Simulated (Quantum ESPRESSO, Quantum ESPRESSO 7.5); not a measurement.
# 1T-PtSSe, 1 layer: a series in biaxial strain

Wanted: a table for 1T-PtSSe, 1 layer against biaxial strain, and what can be fitted to it.

Method: plane-wave DFT, PBE, GBRV ultrasoft pseudopotentials, in Quantum ESPRESSO 7.5.

This is a report of a sequence of runs, with most program output left out.

**1. Starting point**

The cell holds 3 atoms: 1 Se, 1 Pt and 1 S. Its edges and angles: a = 3.660 Å, b = 3.660 Å, c = 17.122 Å, α = 90.0°, β = 90.0°, γ = 120.0°. It derives from PtSSe. Vacuum lies along c.

Set-up: Cell and atoms are first relaxed; each strained cell is then held and the atoms relax in it. A periodic run with 15 Å of vacuum in the starting cell and a dipole correction gives the vacuum levels, and bands follow along a path. The bands are repeated with spin-orbit coupling and fully relativistic files.

Members -2, -1, 0, 1 and 2 took the same steps and show in the table alone.

This sheet is a model structure: its symmetry is held, and its stability is not tested here.

**2. Relaxing cell and ions of the reference**

What the set-up leaves free in this member is relaxed.

File ref.relax.in:

```
&control
  prefix = 'ref.relax'
  outdir = './out'
  pseudo_dir = './pseudo'
  nstep = 80
  forc_conv_thr = 0.0004
  calculation = 'vc-relax'
  etot_conv_thr = 1e-06
/
&system
  ibrav = 0
  nat = 3
  ntyp = 3
  ecutwfc = 50
  ecutrho = 250
  occupations = 'smearing'
  smearing = 'fd'
  degauss = 0.004
/
&electrons
  conv_thr = 1e-09
  mixing_beta = 0.4
  electron_maxstep = 120
  mixing_mode = 'plain'
/
&ions
/
&cell
  cell_dofree = '2Dxy'
  press_conv_thr = 0.3
/
ATOMIC_SPECIES
  Se  78.9710  se_pbe_v1.uspp.F.UPF
  Pt  195.0840  pt_pbe_v1.4.uspp.F.UPF
  S   32.0600  s_pbe_v1.4.uspp.F.UPF
CELL_PARAMETERS angstrom
  3.66000000000000 0.00000000000000 0.00000000000000
  -1.83000000000000 3.16965297785105 0.00000000000000
  0.00000000000000 0.00000000000000 17.12240764687045
ATOMIC_POSITIONS crystal
  Se  0.666666666700 0.333333333300 0.438022511476
  Pt  0.000000000000 0.000000000000 0.509740255919
  S   0.333333333300 0.666666666700 0.561977488524
K_POINTS automatic
  12 12 1 0 0 0
```

The run is started by

```sh
> OMP_NUM_THREADS=1 mpirun -n 4 pw.x -nk 4 -in ref.relax.in > ref.relax.out
```

Wall time 7.6 min (4 MPI ranks of Arm Neoverse N1, shared host); peak memory 0.7 GiB.

The steps of the relaxation:

```tsv
step	energy less that of the first step (eV)	largest force (eV/Å)	volume (Å³)
1	0.0000	3.6029	198.64
2	-0.3984	2.0427	202.23
3	-0.5875	0.6274	205.50
4	-0.6102	0.2954	206.22
5	-0.6165	0.1359	205.85
6	-0.6236	0.0313	204.79
7	-0.6334	0.1639	202.28
8	-0.6391	0.1811	199.63
9	-0.6410	0.0952	198.47
10	-0.6414	0.0268	198.30
11	-0.6414	0.0046	198.40
12	-0.6414	0.0009	198.42
13	-0.6414	0.0009	198.42
```

```tsv
cell as run	before	after	change
a (Å)	3.660	3.658	-0.1 %
b (Å)	3.660	3.658	-0.1 %
```

The atoms that moved most (Å, along periodic axes as changes of fractional coordinates times the final cell, across vacuum about the mean position):

```tsv
atom	dx	dy	dz	length
S3	0.000	0.000	0.243	0.243
Se1	0.000	0.000	-0.176	0.176
Pt2	0.000	0.000	-0.068	0.068
```

Final coordinates:

```
Se Pt S
1.0
     3.65800    0.00000    0.00000
    -1.82900    3.16792    0.00000
     0.00000    0.00000   17.12241
Se Pt S
1 1 1
Direct
  0.66667 0.33333 0.42776
  0.00000 0.00000 0.50579
  0.33333 0.66667 0.57618
```

 The last row is no step: it is a fresh SCF in the final cell with a new plane-wave basis, +0 meV from the row before.

This step gave:

```
free energy  : -3788.8686 eV
Fermi energy : -0.5282 eV
```

**3. Relaxation with pw.x, -4 %**

File m0.relax.in:

```
&control
  prefix = 'm0.relax'
  outdir = './out'
  pseudo_dir = './pseudo'
  nstep = 40
  forc_conv_thr = 0.0003
  calculation = 'relax'
  tstress = .true.
/
&system
  ibrav = 0
  nat = 3
  ntyp = 3
  ecutwfc = 50
  ecutrho = 250
  occupations = 'smearing'
  smearing = 'fd'
  degauss = 0.002
/
&electrons
  conv_thr = 1e-09
  mixing_beta = 0.4
  electron_maxstep = 120
  mixing_mode = 'plain'
/
&ions
/
ATOMIC_SPECIES
  Se  78.9710  se_pbe_v1.uspp.F.UPF
  Pt  195.0840  pt_pbe_v1.4.uspp.F.UPF
  S   32.0600  s_pbe_v1.4.uspp.F.UPF
CELL_PARAMETERS angstrom
  3.51168275904000 0.00000000000000 0.00000000000000
  -1.75584137952000 3.04120647936000 0.00000000000000
  0.00000000000000 0.00000000000000 17.12240764700000
ATOMIC_POSITIONS crystal
  Se  0.666666666700 0.333333333300 0.427764276800
  Pt  0.000000000000 0.000000000000 0.505791195300
  S   0.333333333300 0.666666666700 0.576184783900
K_POINTS automatic
  12 12 1 0 0 0
```

The run is started by

```sh
> OMP_NUM_THREADS=1 mpirun -n 4 pw.x -nk 4 -in m0.relax.in > m0.relax.out
```

Run time: 3.1 min. Hardware: 4 MPI ranks; peak memory 0.64 GiB; 12 min of CPU time.

Relaxation path:

```tsv
step	energy less that of the first step (eV)	largest force (eV/Å)
1	0.0000	1.2881
2	-0.0498	0.8650
3	-0.0852	0.4438
4	-0.0999	0.0364
5	-0.1000	0.0106
6	-0.1000	0.0043
```

The atoms that moved most (Å):

```tsv
atom	dx	dy	dz	length
Se1	0.000	0.000	-0.090	0.090
S3	0.000	0.000	0.082	0.082
Pt2	0.000	0.000	0.008	0.008
```

The relaxed structure:

```
CELL_PARAMETERS angstrom
3.51168 0.00000 0.00000
-1.75584 3.04121 0.00000
0.00000 0.00000 17.12241
ATOMIC_POSITIONS crystal
Se 0.66667 0.33333 0.42252
Pt 0.00000 0.00000 0.50624
S 0.33333 0.66667 0.58099
```

The relaxation lowers the energy by 33 meV an atom.

This step gave:

```
free energy  : -3788.7499 eV
Fermi energy : 0.0631 eV
```

**4. SCF with pw.x, -4 %**

The self-consistent run of this member.

File m0.scf.in:

```
&control
  prefix = 'm0.scf'
  outdir = './out'
  pseudo_dir = './pseudo'
  calculation = 'scf'
  tprnfor = .true.
  tefield = .true.
  dipfield = .true.
/
&system
  ibrav = 0
  nat = 3
  ntyp = 3
  ecutwfc = 40
  ecutrho = 200
  occupations = 'smearing'
  smearing = 'fd'
  degauss = 0.002
  edir = 3
  emaxpos = 0.97
  eopreg = 0.04
  eamp = 0.0
  nbnd = 18
/
&electrons
  conv_thr = 1e-09
  mixing_beta = 0.4
  electron_maxstep = 120
  mixing_mode = 'plain'
/
ATOMIC_SPECIES
  Se  78.9710  se_pbe_v1.uspp.F.UPF
  Pt  195.0840  pt_pbe_v1.4.uspp.F.UPF
  S   32.0600  s_pbe_v1.4.uspp.F.UPF
CELL_PARAMETERS angstrom
  3.51168275904000 0.00000000000000 0.00000000000000
  -1.75584137952000 3.04120647936000 0.00000000000000
  0.00000000000000 0.00000000000000 17.12240764700000
ATOMIC_POSITIONS crystal
  Se  0.666666666700 0.333333333300 0.422517073700
  Pt  0.000000000000 0.000000000000 0.506237515400
  S   0.333333333300 0.666666666700 0.580985666900
K_POINTS automatic
  12 12 1 0 0 0
```

The run is started by

```sh
> OMP_NUM_THREADS=1 mpirun -n 4 pw.x -nk 4 -in m0.scf.in > m0.scf.out
```

The job ended after 96 s (4 MPI ranks; peak memory 0.56 GiB).

Read from the output:

* free energy: -3788.7275 eV
* Fermi energy: 0.0746 eV
* dipole along the normal: -0.04247 e·Å
* valence top, on the run's zero: -0.7205 eV
* conduction bottom, on the run's zero: 0.6532 eV
* gap by band count: 1.374 eV

**5. Electrostatic potential, -4 %**

plot_num = 11 writes the bare and Hartree potential, from which vacuum levels or, in a crystal, the mean potential are read.

File m0.pot.in:

```
&inputpp
  prefix = 'm0.scf'
  outdir = './out'
  filplot = 'm0.pot.dat'
  plot_num = 11
/
```

The run is started by

```sh
> OMP_NUM_THREADS=1 mpirun -n 4 pp.x -in m0.pot.in > m0.pot.out
```

Elapsed: 1.5 s, on 4 MPI ranks; peak memory 0.08 GiB; 5.4 s of CPU time.

Read from the output:

* slope of the potential above: 1.37e-4 eV/Å
* upper vacuum line continued to the top atoms, over the valence top: 6.136 eV
* slope of the potential below: -1.07e-4 eV/Å
* lower vacuum line continued to the bottom atoms, over the valence top: 5.417 eV
* vacuum level at the upper face over the valence top of the mesh: 6.137 eV
* vacuum level at the lower face over the valence top of the mesh: 5.417 eV

Electrostatic potential energy of an electron, with the sawtooth; zero at the highest filled level of the SCF mesh. The potential energy, planar mean by z:

z (Å), potential energy, planar mean (eV) and a bar from the least value:
```
        0        5.6 #############################
        1        5.4 #############################
        2        5.4 #############################
        3        5.4 #############################
        4        5.4 #############################
        5        5.3 #############################
        6        4.1 ###########################
        7      -11.3 ##
        8       -7.3 #########
        9      -12.7 
       10      -10.1 ####
       11        4.5 ###########################
       12        6.1 ##############################
       13        6.1 ##############################
       14        6.1 ##############################
       15        6.1 ##############################
       16        6.1 ##############################
       17        5.7 #############################
```

**6. Band structure, -4 %**

Bands along a path place the edges.

m0.bands.in, as its differences from the input of step 4:

```diff
@@ -1,7 +1,6 @@
 &control
-  prefix = 'm0.scf'
+  prefix = 'm0.bands'
   outdir = './out'
   pseudo_dir = './pseudo'
-  calculation = 'scf'
-  tprnfor = .true.
+  calculation = 'bands'
   tefield = .true.
@@ -22,6 +21,6 @@
   eamp = 0.0
-  nbnd = 18
+  nbnd = 20
 /
 &electrons
-  conv_thr = 1e-09
+  conv_thr = 1e-07
   mixing_beta = 0.4
@@ -42,3 +41,7 @@
   S   0.333333333300 0.666666666700 0.580985666900
-K_POINTS automatic
-  12 12 1 0 0 0
+K_POINTS crystal_b
+4
+  0.0000000000 0.0000000000 0.0000000000 12
+  0.5000000000 0.0000000000 0.0000000000 12
+  0.3333333333 0.3333333333 0.0000000000 12
+  0.0000000000 0.0000000000 0.0000000000 1
```

The run is started by

```sh
> cp -r out/m0.scf.save out/m0.bands.save
> cp out/m0.scf.xml out/m0.bands.xml
> OMP_NUM_THREADS=1 mpirun -n 4 pw.x -nk 4 -in m0.bands.in > m0.bands.out
```

Wall time 51 s (4 MPI ranks); peak memory 0.3 GiB; 3.4 min of CPU time.

This step gave:

| Property | Result |
| --- | --- |
| valence top, on the run's zero | -0.7136 eV |
| conduction bottom, on the run's zero | 0.6531 eV |
| gap by band count | 1.367 eV |

Band numbers count within the set of bands kept for display. The electronic bands at the labelled points (eV, zero at the highest filled level of the SCF mesh; v1 is the highest filled band, c1 the lowest empty one):

```tsv
point	v4	v3	v2	v1	c1	c2	c3	c4
Γ	-1.66	-0.95	-0.03	-0.03	3.04	3.04	4.57	5.50
halfway	-2.42	-0.91	-0.41	-0.26	1.48	2.58	5.69	6.08
M	-2.29	-1.85	-1.73	-1.72	2.61	2.72	4.83	6.21
halfway	-2.61	-2.25	-1.41	-0.90	1.82	2.44	5.59	7.30
K	-2.89	-2.40	-1.05	-0.81	1.52	2.07	6.05	8.18
halfway	-2.35	-1.14	-0.70	-0.16	1.65	2.02	6.06	6.68
Γ	-1.66	-0.95	-0.03	-0.03	3.04	3.04	4.57	5.50
```

Along this path the valence top lies between Γ and M and the conduction bottom between K and Γ.

**7. Self-consistent run, -4 %**

Level of this step: plane-wave DFT, PBE, PseudoDojo fully relativistic norm-conserving pseudopotentials (Quantum ESPRESSO 7.5).

File m0.soc.in:

```
&control
  prefix = 'm0.soc'
  outdir = './out'
  pseudo_dir = './pseudo'
  calculation = 'scf'
  tprnfor = .true.
/
&system
  ibrav = 0
  nat = 3
  ntyp = 3
  ecutwfc = 78
  ecutrho = 312
  occupations = 'smearing'
  smearing = 'fd'
  degauss = 0.002
  noncolin = .true.
  lspinorb = .true.
  nbnd = 46
/
&electrons
  conv_thr = 1e-07
  mixing_beta = 0.4
  electron_maxstep = 120
  mixing_mode = 'plain'
/
ATOMIC_SPECIES
  Se  78.9710  Se.dojo-fr-pbe-0.4-standard.upf
  Pt  195.0840  Pt.dojo-fr-pbe-0.4-standard.upf
  S   32.0600  S.dojo-fr-pbe-0.4-standard.upf
CELL_PARAMETERS angstrom
  3.51168275904000 0.00000000000000 0.00000000000000
  -1.75584137952000 3.04120647936000 0.00000000000000
  0.00000000000000 0.00000000000000 17.12240764700000
ATOMIC_POSITIONS crystal
  Se  0.666666666700 0.333333333300 0.422517073700
  Pt  0.000000000000 0.000000000000 0.506237515400
  S   0.333333333300 0.666666666700 0.580985666900
K_POINTS automatic
  6 6 1 0 0 0
```

The run is started by

```sh
> OMP_NUM_THREADS=1 mpirun -n 4 pw.x -nk 2 -in m0.soc.in > m0.soc.out
```

The job ended after 92 s (4 MPI ranks; peak memory 0.92 GiB; 6.1 min of CPU time).

Read from the output:

| Item | Value |
| --- | --- |
| free energy | -7159.3280 eV |
| Fermi energy | 0.5546 eV |
| valence top, on the run's zero | -0.1503 eV |
| conduction bottom, on the run's zero | 1.288 eV |
| gap by band count | 1.438 eV |

**8. Bands along a path, -4 %**

File m0.soc.bands.in:

```
&control
  prefix = 'm0.soc.bands'
  outdir = './out'
  pseudo_dir = './pseudo'
  calculation = 'bands'
/
&system
  ibrav = 0
  nat = 3
  ntyp = 3
  ecutwfc = 78
  ecutrho = 312
  occupations = 'smearing'
  smearing = 'fd'
  degauss = 0.002
  noncolin = .true.
  lspinorb = .true.
  nbnd = 46
/
&electrons
  conv_thr = 1e-07
  mixing_beta = 0.4
  electron_maxstep = 120
  mixing_mode = 'plain'
/
ATOMIC_SPECIES
  Se  78.9710  Se.dojo-fr-pbe-0.4-standard.upf
  Pt  195.0840  Pt.dojo-fr-pbe-0.4-standard.upf
  S   32.0600  S.dojo-fr-pbe-0.4-standard.upf
CELL_PARAMETERS angstrom
  3.51168275904000 0.00000000000000 0.00000000000000
  -1.75584137952000 3.04120647936000 0.00000000000000
  0.00000000000000 0.00000000000000 17.12240764700000
ATOMIC_POSITIONS crystal
  Se  0.666666666700 0.333333333300 0.422517073700
  Pt  0.000000000000 0.000000000000 0.506237515400
  S   0.333333333300 0.666666666700 0.580985666900
K_POINTS crystal_b
4
  0.0000000000 0.0000000000 0.0000000000 10
  0.5000000000 0.0000000000 0.0000000000 10
  0.3333333333 0.3333333333 0.0000000000 10
  0.0000000000 0.0000000000 0.0000000000 1
```

The run is started by

```sh
> cp -r out/m0.soc.save out/m0.soc.bands.save
> cp out/m0.soc.xml out/m0.soc.bands.xml
> OMP_NUM_THREADS=1 mpirun -n 4 pw.x -nk 4 -in m0.soc.bands.in > m0.soc.bands.out
```

It took 4.2 min on 4 MPI ranks; peak memory 0.98 GiB.

Read from the output:

```
valence top, on the run's zero       : -0.1415 eV
conduction bottom, on the run's zero : 1.091 eV
gap by band count                    : 1.232 eV
```

Band numbers count within the set of bands kept for display. The electronic bands at the labelled points (eV, zero at the highest filled level of the SCF mesh; v1 is the highest filled band, c1 the lowest empty one):

```tsv
point	v4	v3	v2	v1	c1	c2	c3	c4
Γ	-0.29	-0.29	0.00	0.00	2.90	2.90	2.98	2.98
halfway	-0.71	-0.51	-0.27	-0.21	1.36	1.45	2.47	2.48
M	-1.76	-1.76	-1.62	-1.62	2.50	2.50	2.66	2.66
halfway	-1.55	-1.44	-1.01	-0.88	1.67	1.78	2.31	2.43
K	-1.25	-1.03	-1.01	-0.75	1.44	1.44	1.93	2.06
halfway	-0.93	-0.72	-0.31	-0.12	1.51	1.60	1.92	1.98
Γ	-0.29	-0.29	0.00	0.00	2.90	2.90	2.98	2.98
```

Along this path the valence top lies between Γ and M and the conduction bottom between K and Γ.

**9. Relaxing the ions, -3 %**

Level of this step: plane-wave DFT, PBE, GBRV ultrasoft pseudopotentials (Quantum ESPRESSO 7.5).

File m1.relax.in:

```
&control
  prefix = 'm1.relax'
  outdir = './out'
  pseudo_dir = './pseudo'
  nstep = 40
  forc_conv_thr = 0.0003
  calculation = 'relax'
  tstress = .true.
/
&system
  ibrav = 0
  nat = 3
  ntyp = 3
  ecutwfc = 50
  ecutrho = 250
  occupations = 'smearing'
  smearing = 'fd'
  degauss = 0.002
/
&electrons
  conv_thr = 1e-09
  mixing_beta = 0.4
  electron_maxstep = 120
  mixing_mode = 'plain'
/
&ions
/
ATOMIC_SPECIES
  Se  78.9710  se_pbe_v1.uspp.F.UPF
  Pt  195.0840  pt_pbe_v1.4.uspp.F.UPF
  S   32.0600  s_pbe_v1.4.uspp.F.UPF
CELL_PARAMETERS angstrom
  3.54826278778000 0.00000000000000 0.00000000000000
  -1.77413139389000 3.07288571352000 0.00000000000000
  0.00000000000000 0.00000000000000 17.12240764700000
ATOMIC_POSITIONS crystal
  Se  0.666666666700 0.333333333300 0.427764276800
  Pt  0.000000000000 0.000000000000 0.505791195300
  S   0.333333333300 0.666666666700 0.576184783900
K_POINTS automatic
  12 12 1 0 0 0
```

The run is started by

```sh
> OMP_NUM_THREADS=1 mpirun -n 4 pw.x -nk 4 -in m1.relax.in > m1.relax.out
```

The job ended after 2.9 min (4 MPI ranks; peak memory 0.65 GiB; 12 min of CPU time).

Relaxation path:

```tsv
step	energy less that of the first step (eV)	largest force (eV/Å)
1	0.0000	0.9188
2	-0.0256	0.6321
3	-0.0443	0.3412
4	-0.0532	0.0266
5	-0.0532	0.0108
6	-0.0532	0.0035
```

The atoms that moved most (Å):

```tsv
atom	dx	dy	dz	length
Se1	0.000	0.000	-0.067	0.067
S3	0.000	0.000	0.061	0.061
Pt2	0.000	0.000	0.006	0.006
```

Final coordinates:

```xyz
3
Lattice="3.5483 0.0000 0.0000 -1.7741 3.0729 0.0000 0.0000 0.0000 17.1224" Properties=species:S:1:pos:R:3
Se    1.7741    1.0243    7.2578
Pt    0.0000    0.0000    8.6659
S     0.0000    2.0486    9.9267
```

The relaxation lowers the energy by 18 meV an atom.

This step gave:

| Property | Result |
| --- | --- |
| free energy | -3788.8021 eV |
| Fermi energy | -9.00e-4 eV |

**10. Self-consistent run, -3 %**

File m1.scf.in:

```
&control
  prefix = 'm1.scf'
  outdir = './out'
  pseudo_dir = './pseudo'
  calculation = 'scf'
  tprnfor = .true.
  tefield = .true.
  dipfield = .true.
/
&system
  ibrav = 0
  nat = 3
  ntyp = 3
  ecutwfc = 40
  ecutrho = 200
  occupations = 'smearing'
  smearing = 'fd'
  degauss = 0.002
  edir = 3
  emaxpos = 0.97
  eopreg = 0.04
  eamp = 0.0
  nbnd = 18
/
&electrons
  conv_thr = 1e-09
  mixing_beta = 0.4
  electron_maxstep = 120
  mixing_mode = 'plain'
/
ATOMIC_SPECIES
  Se  78.9710  se_pbe_v1.uspp.F.UPF
  Pt  195.0840  pt_pbe_v1.4.uspp.F.UPF
  S   32.0600  s_pbe_v1.4.uspp.F.UPF
CELL_PARAMETERS angstrom
  3.54826278778000 0.00000000000000 0.00000000000000
  -1.77413139389000 3.07288571352000 0.00000000000000
  0.00000000000000 0.00000000000000 17.12240764700000
ATOMIC_POSITIONS crystal
  Se  0.666666666700 0.333333333300 0.423875199800
  Pt  0.000000000000 0.000000000000 0.506113803300
  S   0.333333333300 0.666666666700 0.579751252900
K_POINTS automatic
  12 12 1 0 0 0
```

The run is started by

```sh
> OMP_NUM_THREADS=1 mpirun -n 4 pw.x -nk 4 -in m1.scf.in > m1.scf.out
```

The job ended after 94 s (4 MPI ranks; peak memory 0.59 GiB).

This step gave:

| Item | Value |
| --- | --- |
| free energy | -3788.7797 eV |
| Fermi energy | -0.0758 eV |
| dipole along the normal | -0.04385 e·Å |
| valence top, on the run's zero | -0.9175 eV |
| conduction bottom, on the run's zero | 0.5708 eV |
| gap by band count | 1.488 eV |

**11. Self-consistent run, -3 %**

Level of this step: plane-wave DFT, PBE, PseudoDojo fully relativistic norm-conserving pseudopotentials (Quantum ESPRESSO 7.5).

File m1.soc.in:

```
&control
  prefix = 'm1.soc'
  outdir = './out'
  pseudo_dir = './pseudo'
  calculation = 'scf'
  tprnfor = .true.
/
&system
  ibrav = 0
  nat = 3
  ntyp = 3
  ecutwfc = 78
  ecutrho = 312
  occupations = 'smearing'
  smearing = 'fd'
  degauss = 0.002
  noncolin = .true.
  lspinorb = .true.
  nbnd = 46
/
&electrons
  conv_thr = 1e-07
  mixing_beta = 0.4
  electron_maxstep = 120
  mixing_mode = 'plain'
/
ATOMIC_SPECIES
  Se  78.9710  Se.dojo-fr-pbe-0.4-standard.upf
  Pt  195.0840  Pt.dojo-fr-pbe-0.4-standard.upf
  S   32.0600  S.dojo-fr-pbe-0.4-standard.upf
CELL_PARAMETERS angstrom
  3.54826278778000 0.00000000000000 0.00000000000000
  -1.77413139389000 3.07288571352000 0.00000000000000
  0.00000000000000 0.00000000000000 17.12240764700000
ATOMIC_POSITIONS crystal
  Se  0.666666666700 0.333333333300 0.423875199800
  Pt  0.000000000000 0.000000000000 0.506113803300
  S   0.333333333300 0.666666666700 0.579751252900
K_POINTS automatic
  6 6 1 0 0 0
```

The run is started by

```sh
> OMP_NUM_THREADS=1 mpirun -n 4 pw.x -nk 2 -in m1.soc.in > m1.soc.out
```

Elapsed: 94 s, on 4 MPI ranks; peak memory 0.94 GiB; 6.3 min of CPU time.

Numbers from this step:

* free energy: -7159.3818 eV
* Fermi energy: 0.4141 eV
* valence top, on the run's zero: -0.3426 eV
* conduction bottom, on the run's zero: 1.163 eV
* gap by band count: 1.506 eV

**12. Relaxation with pw.x, 3 %**

Level of this step: plane-wave DFT, PBE, GBRV ultrasoft pseudopotentials (Quantum ESPRESSO 7.5).

File m7.relax.in:

```
&control
  prefix = 'm7.relax'
  outdir = './out'
  pseudo_dir = './pseudo'
  nstep = 40
  forc_conv_thr = 0.0003
  calculation = 'relax'
  tstress = .true.
/
&system
  ibrav = 0
  nat = 3
  ntyp = 3
  ecutwfc = 50
  ecutrho = 250
  occupations = 'smearing'
  smearing = 'fd'
  degauss = 0.002
/
&electrons
  conv_thr = 1e-09
  mixing_beta = 0.4
  electron_maxstep = 120
  mixing_mode = 'plain'
/
&ions
/
ATOMIC_SPECIES
  Se  78.9710  se_pbe_v1.uspp.F.UPF
  Pt  195.0840  pt_pbe_v1.4.uspp.F.UPF
  S   32.0600  s_pbe_v1.4.uspp.F.UPF
CELL_PARAMETERS angstrom
  3.76774296022000 0.00000000000000 0.00000000000000
  -1.88387148011000 3.26296111848000 0.00000000000000
  0.00000000000000 0.00000000000000 17.12240764700000
ATOMIC_POSITIONS crystal
  Se  0.666666666700 0.333333333300 0.427764276800
  Pt  0.000000000000 0.000000000000 0.505791195300
  S   0.333333333300 0.666666666700 0.576184783900
K_POINTS automatic
  12 12 1 0 0 0
```

The run is started by

```sh
> OMP_NUM_THREADS=1 mpirun -n 4 pw.x -nk 4 -in m7.relax.in > m7.relax.out
```

Wall time 4.8 min (4 MPI ranks); peak memory 0.7 GiB; 19 min of CPU time.

The steps of the relaxation:

```tsv
step	energy less that of the first step (eV)	largest force (eV/Å)
1	0.0000	0.6809
2	-0.0146	0.5246
3	-0.0269	0.3535
4	-0.0371	0.1287
5	-0.0383	0.0305
6	-0.0383	0.0153
7	-0.0384	0.0000
```

The atoms that moved most (Å):

```tsv
atom	dx	dy	dz	length
Se1	0.000	0.000	0.062	0.062
S3	0.000	0.000	-0.058	0.058
```

The relaxed structure:

```xyz
3
Lattice="3.7677 0.0000 0.0000 -1.8839 3.2630 0.0000 0.0000 0.0000 17.1224" Properties=species:S:1:pos:R:3
Se    1.8839    1.0877    7.3867
Pt    0.0000    0.0000    8.6561
S     0.0000    2.1753    9.8075
```

The relaxation lowers the energy by 13 meV an atom.

Numbers from this step:

```
free energy  : -3788.8083 eV
Fermi energy : -0.8881 eV
```

(Part 1 of 2 ends here.)

[Logs are printed without paths, hosts, clocks, repeated set-up lines and the standing remarks that a program may print on its own settings, such as how far it seeks lower states.]

[Hosts, paths, dates, database ids (printed as entryN), source tags and the programs' standing remarks are cut or masked in the printed files.]

[Maps of the electrostatic potential energy from the unnamed code leave out the sawtooth potential of an applied field or a dipole correction, so their vacuum need not be flat; planar profiles and work functions include it.]
